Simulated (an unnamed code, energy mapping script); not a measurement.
## LiMnO2 in the alpha-NaFeO2 structure: exchange couplings from total energies

How strongly do the moments of LiMnO2 in the alpha-NaFeO2 structure couple under PBEsol+U (3 eV)? The plan is to run several orders and fit a Heisenberg model.

Calculated with the unnamed code; PBEsol with U = 3 eV on Mn d, ortho-atomic projectors; plane waves, U on orthogonalised atomic orbitals unless named otherwise, collinear spin, no spin–orbit coupling.

## 1. The structure

Symmetry: R-3m, No. 166, trigonal system. Conventional cell: a = 2.964 Å, b = 2.964 Å, c = 14.259 Å, α = 90.00°, β = 90.00°, γ = 120.00°. Li has 6 O at 2.13 Å nearest. Nearest to Mn lie 6 O at 2.04 Å. Nearest to O lie 3 Mn at 2.04 Å and 3 Li at 2.13 Å. alpha-NaFeO2 prototype, lattice guessed from radii. Farther neighbours and most contacts between anions are not listed.

This cell was built for the study (alpha-NaFeO2 prototype, lattice guessed from radii), not taken from an experiment; the compound need not form in this structure.

The cell was relaxed beforehand in the unnamed code under PBEsol with U = 4 eV on Mn d, ortho-atomic projectors, D3(BJ) dispersion, from parallel moments.

A Hubbard U penalises fractional filling of the shell. It raises the cost of virtual hops to the neighbours, so couplings that rest on such hops usually weaken.

## 2. One set of occupation matrices for all orders

A corrected shell can settle in several orbital fillings. One parallel run, with an occupation width a fifth wider than the orders use, therefore is to supply the occupation matrices. All orders start from them.

input.yaml

```yaml
crystal:
  lattice:
    - [1.482109535, 0.855680257, 4.75310889]
    - [-1.482109535, 0.855680257, 4.75310889]
    - [0.0, -1.71140876, 4.753100205]
  atoms:
    - { symbol: Li, position: [0.0, 0.0, 0.0] }
    - { symbol: Mn, position: [0.5, 0.5, 0.5], spin: 4.5 }
    - { symbol: O, position: [0.243890685, 0.243890685, 0.243890685] }
    - { symbol: O, position: [0.756109315, 0.756109315, 0.756109315] }
magnetization:
  spin_polarized: true
kpoints:
  mp_grid: { grid: [12, 12, 12] }
hamiltonian:
  xc: pbesol
  hubbard:
    sites: [{ species: Mn, l: d, u_eff: 3.0 }]
    projectors: ortho-atomic
scf:
  occupations: { method: fermi_dirac, width: 0.06 }
output:
  eigenvalues: true
```

On the command line:

```sh
> dft run input.yaml --threads 4 --pin off --max-ram 8192MiB --backend cpu --events-out ev --progress --plain --runs-dir out
```

Numbers of over 12 decimals in the logs are rounded to 6 here.

The program printed:

```text
basis.fft_grid_basis auto: the FFT boxes are laid along the combinations [[1, 0, -1], [0, 1, -1], [0, 0, 1]] of the cell's own vectors, 2.964, 2.964 and 5.052 Å long. The dense box has 20×20×36 points. Along the cell's own vectors, as sized, it would have 36×36×36, 3.24 times as many. Of the 12 symmetry operations that the crystal satisfies within crystal.symmetry.tolerance (time reversal apart; of a slab, those that [...]
Engine: dft, aarch64-unknown-linux-gnu
Pseudopotentials: kind: paw
Pseudopotential: Li, paw, valence charge 3, recommended cutoff 420 eV (normal), Li.paw
Pseudopotential: Mn, paw, valence charge 15, recommended cutoff 420 eV (normal), Mn.paw
Pseudopotential: O, paw, valence charge 6, recommended cutoff 420 eV (normal), O.paw
Functional definition: PBEsol
  exchange = pbesol_x
  correlation = pbesol_c
Crystal: 4 atoms, lattice volume = 36.168 Å³
Basis set: ecut = 420 eV, 681 PW (Γ), FFT grids on a1−a3, a2−a3, a3
Bands: 22, of which v1, the nominal top of the filled ones, is band 15 counted from 1 (14 counted from 0)
Symmetry: 12 space group operations
Space group: R-3m (ITA 166), of the structure as read, at distance tolerance 3.3e-5 Å
Magnetic group: BNS 166.97 (UNI 1327), of the structure as read, at distance tolerance 3.3e-5 Å
k-points: 189 of 1728
Non-local potential: Li, projectors of the file, l = 0: 3, l = 1: 2, l = 2: 1
Non-local potential: Mn, projectors of the file, l = 0: 3, l = 1: 2, l = 2: 3, l = 3: 1
Non-local potential: O, projectors of the file, l = 0: 2, l = 1: 2, l = 2: 1
PAW form: soft (Blöchl's): semilocal exchange-correlation on the pseudo side does not see the compensation charge
PAW frozen core: Mn, regenerated for the run's functional, and the local potential with it (the file was generated under x = pbe(κ = 0.804, μ = 0.219515), c = pbe(β = 0.066725))
PAW frozen core: O, regenerated for the run's functional, and the local potential with it (the file was generated under x = pbe(κ = 0.804, μ = 0.219515), c = pbe(β = 0.066725))
PAW one-centre angular grid: Li, 110 points (default); XC on 64 Gauss nodes
PAW one-centre angular grid: Mn, 590 points (default); XC on 64 Gauss nodes
PAW one-centre angular grid: O, 110 points (default); XC on 64 Gauss nodes
Initial density: superposition of atomic densities (chi_scale 0.1, normalization cell, long waves kept (reshape's long-wave potential 0.12 eV rms))
Starting moments: Σ|m| = 4.5 μB on 1 of 4 sites
Initial wavefunctions: pseudopotential atomic-orbital guess
Functional: x = pbesol(κ = 0.804, μ = 0.123457), c = pbesol(β = 0.046)
[...]
SCF iter  12: F=—  HF=-5194.035171 eV  |F-HF|=—  |Δ(HF+E_count)|=   5.61e-8  Δρ=2.27e-5 (↑2.27e-5 ↓9.59e-6)  dr2=2.34e-7  dr2_m=2.57e-8  M=4.000 μB ∫|m|=4.173 μB  β_m=0.95  ethr=2.05e-9  ⟨swp⟩=2.0  Hψ=13611  notcnv=0  defer=349
SCF iter  13: F=-5194.035171 eV  HF=-5194.035171 eV  |F-HF|=3.79e-8  |Δ(HF+E_count)|=   1.87e-9  Δρ=7.10e-6 (↑7.10e-6 ↓5.12e-6)  dr2=4.87e-8  dr2_m=4.71e-10  M=4.000 μB ∫|m|=4.173 μB  ethr=3.33e-10  ⟨swp⟩=5.5  Hψ=29136  notcnv=0
SCF 1 converged in 13 iterations: F = -5194.035171 eV  dr2 = 4.87e-8
[...]
Symmetry: 4 space group operations
k-points: 476 of 1728
[...]
Starting moments: Σ|m| = 4.5 μB on 1 of 4 sites; this step starts from the density that it was given
[...]
spin=Collinear: Kerker preconditioning applied to the charge; magnetization (m = ρ↑ − ρ↓) channel mixes plain (no charge-response kernel on spin).
[...]
an SCF along what the orbitals of the run's state read of its open shells (or to have them read: on a GPU, or by another smearing), with 8 of the crystal's symmetry operations given up (476 k-points in place of 189), reached no lower state that the run goes on to. This is no proof of a minimum
SCF converged after 13 iterations
Magnetization: 4.0000 μB (17.0000 up, 13.0000 down)
Absolute magnetization: 4.1775 μB (∫|ρ↑−ρ↓|, with the PAW one-centre terms)
Spin contamination: 0.1398 ħ² per cell (⟨S²⟩ above its minimum at these occupations)
Per-site moments (μB) at R_I (Å): [(0.00609172, 0.880423), (3.536766, 0.839457), (-0.032398, 0.839457), (-0.032398, 0.839457)]
Free energy (F): -5194.035171 eV
Harris-Foulkes:  -5194.035171 eV  (|F-HF|=3.79e-8)
Internal energy: -5194.009267 eV  (E = F + TS)
E sigma→0 (E₀):  -5194.022219 eV
Entropy (-TS):   -0.025904 eV (-6.476 meV/atom)
Fermi energy:    10.136263 eV
--- Per-component energies (eV) ---
  E_band       = -376.255006
  E_kinetic    = 670.215135
  E_local      = -3144.095442  (includes V_loc(G=0)·N_el)
  E_nonlocal   = 312.106733
  E_hartree    = 1258.179882
  E_xc         = -268.420777
  E_vxc        = -344.857668  (∫ρ·V_xc dr)
  E_hubbard    = 1.300810  (on-site DFT+U / exact-exchange correction)
  E_vhub       = -5.215592  (the Hubbard potential's part of the band-sum identity)
  E_paw        = -1595.632749  (= ΣΔE_a)
  E_vpaw       = -380.767340  (= ΣTr[D̂ρ^β])
  E_aug_tail   = 0.004787  (compensation charges beyond the density's cutoff)
  E_ewald      = -2427.907872
  E_core_change = 0.240226  (= ΣΔE_core)
  E_smearing   = -0.025904  (= −TS)
  E_closure    = 0.000000  (closes the sum)
  Σ components = -5194.035171   (vs F -5194.035171, Δ=0.00e0)
--- Band table (eV; the first three rows and the last of 378) ---
  k-point 0 ↑: bands = [... 11 lower, 5.8536, 7.3845, 7.7625, 7.7625, 7.8673, 10.5845, 10.5845, 14.0330, ... 3 higher]
  k-point 1 ↑: bands = [... 11 lower, 5.7384, 7.1681, 7.7680, 7.8290, 7.9278, 10.3348, 10.5326, 14.3597, ... 3 higher]
  k-point 2 ↑: bands = [... 11 lower, 5.5028, 6.8540, 7.6478, 7.9190, 7.9591, 9.9229, 10.4173, 15.1863, ... 3 higher]
  k-point 188 ↓: bands = [... 11 lower, 7.6120, 7.6120, 12.4108, 12.4108, 12.7704, 13.9520, 13.9520, 15.9096, ... 3 higher]
Occupation matrices written to <dir>
```

Wall time 44 s (4 threads of Arm Neoverse V1, shared host); peak memory 2.1 GiB.

Reading the cycles: dr2 is the Hartree energy of the density residual (eV), the measure of convergence; HF is the Harris–Foulkes estimate of the energy, which meets the free energy F at convergence.

This step gave:

* final state: ferromagnetic
* electrons in the corrected shells: 5.212 e
* largest moment: 3.537 μB

## 3. Run 1 (parallel; cell A, 8 atoms)

The parallel order is the zero of energy for this cell and mesh.

input.yaml

```yaml
crystal:
  lattice:
    - [1.482109535, -2.567089017, -8.685e-06]
    - [1.482109535, 0.855680257, 4.75310889]
    - [-4.446328605, -2.567089017, -8.685e-06]
  atoms:
    - { symbol: Li, position: [0.5, 0.0, 0.5] }
    - { symbol: Li, position: [0.0, 0.0, 0.0] }
    - { symbol: Mn, position: [0.5, 0.5, 0.0], spin: 4.5 }
    - { symbol: Mn, position: [0.0, 0.5, 0.5], spin: 4.5 }
    - { symbol: O, position: [0.5, 0.731672055, 0.743890685] }
    - { symbol: O, position: [0.0, 0.731672055, 0.243890685] }
    - { symbol: O, position: [0.5, 0.268327945, 0.256109315] }
    - { symbol: O, position: [0.0, 0.268327945, 0.756109315] }
magnetization:
  spin_polarized: true
kpoints:
  mp_grid: { grid: [11, 7, 7] }
hamiltonian:
  xc: pbesol
  hubbard:
    sites:
      - { species: Mn, l: d, u_eff: 3.0 }
      - { site: 2, l: d, u_eff: 3.0, starting_ns: [{ spin: up, occupation_matrix: mn2_major }, { spin: down, occupation_matrix: mn2_minor }] }
      - { site: 3, l: d, u_eff: 3.0, starting_ns: [{ spin: up, occupation_matrix: mn2_major }, { spin: down, occupation_matrix: mn2_minor }] }
    projectors: ortho-atomic
    occupation_matrices:
      mn2_major:
        matrix:
          - [0.997, 0.0, 0.0, 0.0, 0.0]
          - [0.0, 0.865, 0.0, 0.0, 0.096]
          - [0.0, 0.0, 0.865, 0.096, 0.0]
          - [0.0, 0.0, 0.096, 0.926, 0.0]
          - [0.0, 0.096, 0.0, 0.0, 0.926]
      mn2_minor:
        matrix:
          - [0.068, 0.0, 0.0, 0.0, 0.0]
          - [0.0, 0.156, 0.0, 0.0, -0.069]
          - [0.0, 0.0, 0.156, -0.069, 0.0]
          - [0.0, 0.0, -0.069, 0.127, 0.0]
          - [0.0, -0.069, 0.0, 0.0, 0.127]
scf:
  occupations: { method: fermi_dirac, width: 0.05 }
output:
  eigenvalues: true
```

The program printed:

```text
Warning: crystal.symmetry: narrowed to the stabiliser of the occupation matrices — unitary ops 8 → 4; lowered by the specified shells (site 2, l: d), (site 3, l: d); largest admitted image defect 4.4e-16, smallest excluded 1.2e-6 — at a rounding scale rather than a splitting's, so precision (not physics) most likely lowered the group: (i) a fixed point transcribed at too few decimals — re-emit the block at full precision (to 7 decimals or more, rounded to nearest) from a symmetrised source (a converged report's `n_mat` / `n_mat_spinor`) (of a frozen-density pass: in the run whose state it reads); [rest of the remark cut]
[...]
Crystal: 8 atoms, lattice volume = 72.337 Å³
Basis set: ecut = 420 eV, 1387 PW (Γ)
Bands: 43, of which v1, the nominal top of the filled ones, is band 30 counted from 1 (29 counted from 0)
Symmetry: 4 space group operations
k-points: 270 of 539
[...]
Starting moments: Σ|m| = 9 μB on 2 of 8 sites
[...]
SCF iter   1: F=—  HF=-10392.800396 eV  |F-HF|=—  |Δ(HF+E_count)|=         —  Δρ=1.51e-1 (↑1.01e-1 ↓1.51e-1)  dr2=4.33e1  dr2_m=5.86e-1  M=7.718 μB ∫|m|=7.718 μB  β_m=0.30  ethr=3.10e-3  ⟨swp⟩=5.7  Hψ=81788  notcnv=0  defer=116
[...]
SCF iter  13: F=-10388.062199 eV  HF=-10388.062199 eV  |F-HF|=2.63e-9  |Δ(HF+E_count)|=   1.32e-8  Δρ=2.93e-6 (↑2.93e-6 ↓1.83e-6)  dr2=1.02e-8  dr2_m=7.18e-10  M=8.000 μB ∫|m|=8.354 μB  ethr=1.67e-10  ⟨swp⟩=9.5  Hψ=84902  notcnv=0
SCF 1 converged in 13 iterations: F = -10388.062199 eV  dr2 = 1.02e-8
[...]
SCF converged after 13 iterations
Magnetization: 8.0000 μB (34.0000 up, 26.0000 down)
Absolute magnetization: 8.3622 μB (∫|ρ↑−ρ↓|, with the PAW one-centre terms)
[...]
Per-site moments (μB) at R_I (Å): [(0.00618753, 0.880423), (0.00618753, 0.880423), (3.537439, 0.839457), (3.537439, 0.839457), (-0.033029, 0.839457), (-0.033029, 0.839457), (-0.033029, 0.839457), (-0.033029, 0.839457)]
Free energy (F): -10388.062199 eV
[...]
Internal energy: -10388.027090 eV  (E = F + TS)
E sigma→0 (E₀):  -10388.044645 eV
Entropy (-TS):   -0.035109 eV (-4.389 meV/atom)
Fermi energy:    10.138355 eV
[...]
--- Specified on-site occupations, and those of the state reported ---
  electrons in the specified blocks: 10.4260 specified, 10.4232 found
  site 2 (l=d) ↓: largest change of an orbital's occupation 0.0008; electrons 0.6340 specified, 0.6332 found; spectral distance 0.0012
[...]
site 2 (l=d) ↑: largest change of an orbital's occupation 0.0006; electrons 4.5790 specified, 4.5784 found; spectral distance 0.0010
[...]
--- Band table (eV; the first three rows and the last of 540) ---
  k-point 0 ↑: bands = [... 26 lower, 6.6552, 7.1903, 7.3847, 7.7621, 7.7623, 7.8665, 10.4855, 10.5841, ... 9 higher]
  k-point 1 ↑: bands = [... 26 lower, 6.8680, 7.2112, 7.2451, 7.7271, 7.8168, 7.9398, 10.4077, 10.4257, ... 9 higher]
  k-point 2 ↑: bands = [... 26 lower, 6.9365, 7.3057, 7.3693, 7.6042, 7.9029, 8.0107, 10.0747, 10.2649, ... 9 higher]
  k-point 269 ↓: bands = [... 26 lower, 12.4163, 12.5440, 13.0042, 13.0538, 13.2411, 13.3090, 13.8206, 13.9142, ... 9 higher]
Occupation matrices written to <dir>
```

The job ended after 33 s (4 threads; peak memory 1.5 GiB; 2.1 min of CPU time).

Spin moment in the sphere by atom:

```tsv
atom	spin moment in the sphere (μB)
Li1	0.01
Li2	0.01
Mn3	3.54
Mn4	3.54
O5	-0.03
O6	-0.03
O7	-0.03
O8	-0.03
```

The run ends ferromagnetic.

## 4. Run 2 (compensated +−; cell A, 8 atoms)

This order reverses 4 of the 6 neighbours at 2.96 Å, 4 of the 6 neighbours at 5.05 Å and 4 of the 6 neighbours at 5.13 Å, counted for an average magnetic atom.

input.yaml, as its differences from that of step 3:

```diff
@@ -9,3 +9,3 @@
     - { symbol: Mn, position: [0.5, 0.5, 0.0], spin: 4.5 }
-    - { symbol: Mn, position: [0.0, 0.5, 0.5], spin: 4.5 }
+    - { symbol: Mn, position: [0.0, 0.5, 0.5], spin: -4.5 }
     - { symbol: O, position: [0.5, 0.731672055, 0.743890685] }
@@ -24,3 +24,3 @@
       - { site: 2, l: d, u_eff: 3.0, starting_ns: [{ spin: up, occupation_matrix: mn2_major }, { spin: down, occupation_matrix: mn2_minor }] }
-      - { site: 3, l: d, u_eff: 3.0, starting_ns: [{ spin: up, occupation_matrix: mn2_major }, { spin: down, occupation_matrix: mn2_minor }] }
+      - { site: 3, l: d, u_eff: 3.0, starting_ns: [{ spin: up, occupation_matrix: mn2_minor }, { spin: down, occupation_matrix: mn2_major }] }
     projectors: ortho-atomic
```

The program printed:

```text
[...]
Crystal: 8 atoms, lattice volume = 72.337 Å³
Basis set: ecut = 420 eV, 1387 PW (Γ)
Bands: 43, of which v1, the nominal top of the filled ones, is band 30 counted from 1 (29 counted from 0)
Symmetry: 2 space group operations
k-points: 270 of 539
[...]
Starting moments: Σ|m| = 9 μB on 2 of 8 sites
[...]
SCF iter   1: F=—  HF=-10393.078886 eV  |F-HF|=—  |Δ(HF+E_count)|=         —  Δρ=1.38e-1 (↑1.38e-1 ↓1.38e-1)  dr2=4.95e1  dr2_m=1.06e0  M=0.000 μB ∫|m|=7.278 μB  β_m=0.30  ethr=3.10e-3  ⟨swp⟩=5.6  Hψ=41269  notcnv=0  defer=115
[...]
SCF iter  14: F=-10388.086559 eV  HF=-10388.086559 eV  |F-HF|=5.17e-8  |Δ(HF+E_count)|=   4.60e-7  Δρ=5.40e-6 (↑5.40e-6 ↓5.40e-6)  dr2=7.21e-8  dr2_m=3.68e-9  M=0.000 μB ∫|m|=8.265 μB  ethr=1.67e-10  ⟨swp⟩=9.1  Hψ=47391  notcnv=0
SCF 1 converged in 14 iterations: F = -10388.086559 eV  dr2 = 7.21e-8
[...]
SCF converged after 14 iterations
Magnetization: 0.0000 μB (30.0000 up, 30.0000 down)
Absolute magnetization: 8.2775 μB (∫|ρ↑−ρ↓|, with the PAW one-centre terms)
[...]
Per-site moments (μB) at R_I (Å): [(0.00331432, 0.880423), (-0.00331432, 0.880423), (3.453842, 0.839457), (-3.453842, 0.839457), (-0.063758, 0.839457), (0.063758, 0.839457), (-0.063758, 0.839457), (0.063758, 0.839457)]
Free energy (F): -10388.086559 eV
[...]
Internal energy: -10388.057570 eV  (E = F + TS)
E sigma→0 (E₀):  -10388.072065 eV
Entropy (-TS):   -0.028989 eV (-3.624 meV/atom)
Fermi energy:    10.125127 eV
[...]
--- Specified on-site occupations, and those of the state reported ---
  electrons in the specified blocks: 10.4260 specified, 10.4380 found
[...]
--- Band table (eV; the first three rows and the last of 540) ---
  k-point 0 ↑: bands = [... 26 lower, 7.7306, 7.7793, 7.8947, 10.1892, 10.6652, 12.1387, 12.8397, 12.8782, ... 9 higher]
  k-point 1 ↑: bands = [... 26 lower, 7.6330, 7.7949, 7.9014, 10.1950, 10.5616, 12.1431, 12.8232, 12.8887, ... 9 higher]
  k-point 2 ↑: bands = [... 26 lower, 7.5115, 7.8117, 7.9003, 10.2106, 10.3468, 12.1392, 12.7856, 12.8974, ... 9 higher]
  k-point 269 ↓: bands = [... 26 lower, 6.9212, 7.0645, 7.6737, 9.8558, 10.1948, 12.4964, 12.6509, 13.0699, ... 9 higher]
Occupation matrices written to <dir>
```

Elapsed: 18 s, on 4 threads; peak memory 1.4 GiB.

Spin moment in the sphere by atom:

```tsv
atom	spin moment in the sphere (μB)
Li1	0.00
Li2	0.00
Mn3	3.45
Mn4	-3.45
O5	-0.06
O6	0.06
O7	-0.06
O8	0.06
```

The run ends antiferromagnetic, 13.71 meV a magnetic atom below the parallel order of its cell, a difference that unlike orbital or electronic states can set, not exchange alone (energies taken at zero occupation width, not the printed F).

## 5. Order 3: parallel, cell B of 8 atoms

A new cell needs its own zero of energy.

This run holds the same structure in another cell (b 5.052 → 2.964 Å, c 5.134 → 9.659 Å, α 109.8 → 81.2°, β 90.0 → 81.2°, γ 90.0 → 60.0°).

input.yaml

```yaml
crystal:
  lattice:
    - [1.482109535, -2.567089017, -8.685e-06]
    - [2.96421907, 0.0, 0.0]
    - [1.482109535, -0.855728503, 9.506209095]
  atoms:
    - { symbol: Li, position: [0.0, 0.0, 0.0] }
    - { symbol: Li, position: [0.5, 0.5, 0.5] }
    - { symbol: Mn, position: [0.75, 0.75, 0.75], spin: 4.5 }
    - { symbol: Mn, position: [0.25, 0.25, 0.25], spin: 4.5 }
    - { symbol: O, position: [0.878054658, 0.878054658, 0.365836028] }
    - { symbol: O, position: [0.378054658, 0.378054658, 0.865836028] }
    - { symbol: O, position: [0.621945342, 0.621945342, 0.134163972] }
    - { symbol: O, position: [0.121945342, 0.121945342, 0.634163972] }
magnetization:
  spin_polarized: true
kpoints:
  mp_grid: { grid: [12, 12, 12] }
hamiltonian:
  xc: pbesol
  hubbard:
    sites:
      - { species: Mn, l: d, u_eff: 3.0 }
      - { site: 2, l: d, u_eff: 3.0, starting_ns: [{ spin: up, occupation_matrix: mn2_major }, { spin: down, occupation_matrix: mn2_minor }] }
      - { site: 3, l: d, u_eff: 3.0, starting_ns: [{ spin: up, occupation_matrix: mn2_major }, { spin: down, occupation_matrix: mn2_minor }] }
    projectors: ortho-atomic
    occupation_matrices:
      mn2_major:
        matrix:
          - [0.997, 0.0, 0.0, 0.0, 0.0]
          - [0.0, 0.865, 0.0, 0.0, 0.096]
          - [0.0, 0.0, 0.865, 0.096, 0.0]
          - [0.0, 0.0, 0.096, 0.926, 0.0]
          - [0.0, 0.096, 0.0, 0.0, 0.926]
      mn2_minor:
        matrix:
          - [0.068, 0.0, 0.0, 0.0, 0.0]
          - [0.0, 0.156, 0.0, 0.0, -0.069]
          - [0.0, 0.0, 0.156, -0.069, 0.0]
          - [0.0, 0.0, -0.069, 0.127, 0.0]
          - [0.0, -0.069, 0.0, 0.0, 0.127]
scf:
  occupations: { method: fermi_dirac, width: 0.05 }
output:
  eigenvalues: true
```

The program printed:

```text
[...]
k-point 0 ↑: bands = [... 26 lower, 7.6602, 7.6602, 7.7260, 7.7620, 7.7620, 7.8665, 10.5843, 10.5843, ... 9 higher]
  k-point 1 ↑: bands = [... 26 lower, 7.6620, 7.6620, 7.7281, 7.7602, 7.7602, 7.8632, 10.5849, 10.5849, ... 9 higher]
  k-point 2 ↑: bands = [... 26 lower, 7.6671, 7.6671, 7.7341, 7.7551, 7.7551, 7.8544, 10.5869, 10.5869, ... 9 higher]
  k-point 475 ↓: bands = [... 26 lower, 11.6991, 12.0002, 13.2749, 13.2936, 13.3390, 13.3745, 13.9403, 14.0594, ... 9 higher]
Occupation matrices written to <dir>
[key lines of the parts left out:]
SCF converged after 13 iterations
Magnetization: 8.0000 μB (34.0000 up, 26.0000 down)
Free energy (F): -10388.062454 eV
Fermi energy:    10.135504 eV
```

Run time: 56 s. Hardware: 4 threads; peak memory 2.3 GiB; 3.6 min of CPU time.

The run ends ferromagnetic. For each magnetic atom its energy differs from the parallel run of the first cell by -0.10 meV, an error that one common reference would have brought in.

[end of part 1 of 2]

[Logs and program files are shortened in this print: banners, set-up blocks, solver, clock and traceback lines can be left out without a mark of their own.]

[Logs are printed without paths, hosts, clocks, repeated set-up lines and the standing remarks that a program may print on its own settings, such as how far it seeks lower states.]

[Hosts, paths, dates, database ids (printed as entryN), source tags and the programs' standing remarks are cut or masked in the printed files.]

[Where a cell is said to come from a database of computed structures, the database is the Materials Project.]
